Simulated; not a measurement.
Records of electronic-structure calculations.

### Current across vacuum gaps: Ru(0001) / 4.0 Å vacuum / Ru(0001) and others

The cell holds 24 atoms: 24 Ru. Cell: a = 2.706 Å, b = 2.706 Å, c = 65.101 Å, α = 90.0°, β = 90.0°, γ = 120.0°. It derives from Ru. Regions: left lead, 12 atoms (12 Ru); right lead, 12 atoms (12 Ru). Vacuum lies along c.

```yaml
method: plane-wave DFT, PBE, PAW files; density and current solved under bias between two reservoirs (Landauer), atoms on ideal sites; PAW set soft_1 (and 2 further levels or steps)
program: unnamed code
settings_of_one_run: cutoff 420 eV, 8×8×1 k-mesh, Fermi-Dirac occupations, smearing width 0.1 eV, left face Ru(0001), right face Ru(0001), gap 4 A, plane to plane, PAW set soft 1
cost: 2 runs, 18 min in all on 4 threads of Arm Neoverse V2, shared host (the runs of this entry)
notes: The program’s warnings: xc potential rough in thin density. That is far under a work function; overlap of the surface potentials can’t be assumed to explain it, and resonant states of the two faces may carry the current. On every other k-point the current at 4 Å differs by up to 3.6 % (at 0.4 V), a sign, though no proof, that the mesh serves.
i_v_at_0p4_v_gap_4_a: 0.2404 G0 per cell
i_v_at_0p4_v_gap_5p5_a: 0.05114 G0 per cell
decay_constant_beta_between_the_two_widest_gaps: 1.03 Å⁻¹
apparent_barrier_2beta_2_8m_from_the_widest_gaps: 1.01 eV
```

Between the two widest gaps the current (at 0.4 V) falls by a factor of 2.8 per ångström (β = 1.0 Å⁻¹), an apparent barrier of 1.0 eV. The gaps are counted from plane to plane of nuclei.

[Logs are printed without paths, hosts, clocks, repeated set-up lines and the standing remarks that a program may print on its own settings, such as how far it seeks lower states.]

[Hosts, paths, dates, database ids (printed as entryN), source tags and the programs' standing remarks are cut or masked in the printed files.]
